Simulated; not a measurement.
Records of electronic-structure calculations.

**A hypothetical structure for LaFe2Pb2**

It takes space group I4/mmm (No. 139, tetragonal). The conventional cell has a = 4.315 Å, b = 4.315 Å, c = 12.023 Å, α = 90.00°, β = 90.00°, γ = 90.00°. Nearest to Pb lie 4 Fe at 2.64 Å and 1 Pb at 2.99 Å and 4 La at 3.40 Å. La has 8 Pb at 3.40 Å and 8 Fe at 3.70 Å nearest. Nearest to Fe lie 4 Pb at 2.64 Å and 4 Fe at 3.05 Å and 4 La at 3.70 Å. Farther neighbours are not listed.

```yaml
method: DFT, PBEsol, plane-wave PAW, files of the set soft_1, scalar-relativistic, ferromagnetic start, cell and ions relaxed at zero pressure; PAW set soft_1
program: unnamed code
settings: cutoff 420 eV, 8×8×8 k-mesh, Fermi-Dirac occupations, smearing width 0.05 eV, collinear spin, PAW set soft 1, starting moments 0 0 0 3 3 μB
cost: 1 run, 61 s in all on 4 threads of Arm Neoverse V2, shared host (the runs of this entry)
notes: The run is spin-polarised, with a total moment of 5.21 μB a cell (absolute 5.79). Spin-orbit coupling is left out, which can matter for elements this heavy.
space_group_relaxed: I4/mmm
conventional_cell: a = 4.315, b = 4.315, c = 12.023 Å; α = 90.0°, β = 90.0°, γ = 90.0°
volume_per_atom: 22.38 Å³ (guess 24.46)
total_moment: 5.21 μB in the cell of 5 atoms
```

LaFe2Pb2 relaxes to I4/mmm with a = 4.315, b = 4.315 and c = 12.023 Å. The guessed volume was 9 % too large.

[Logs are printed without paths, hosts, clocks, repeated set-up lines and the standing remarks that a program may print on its own settings, such as how far it seeks lower states.]

[Hosts, paths, dates, database ids (printed as entryN), source tags and the programs' standing remarks are cut or masked in the printed files.]
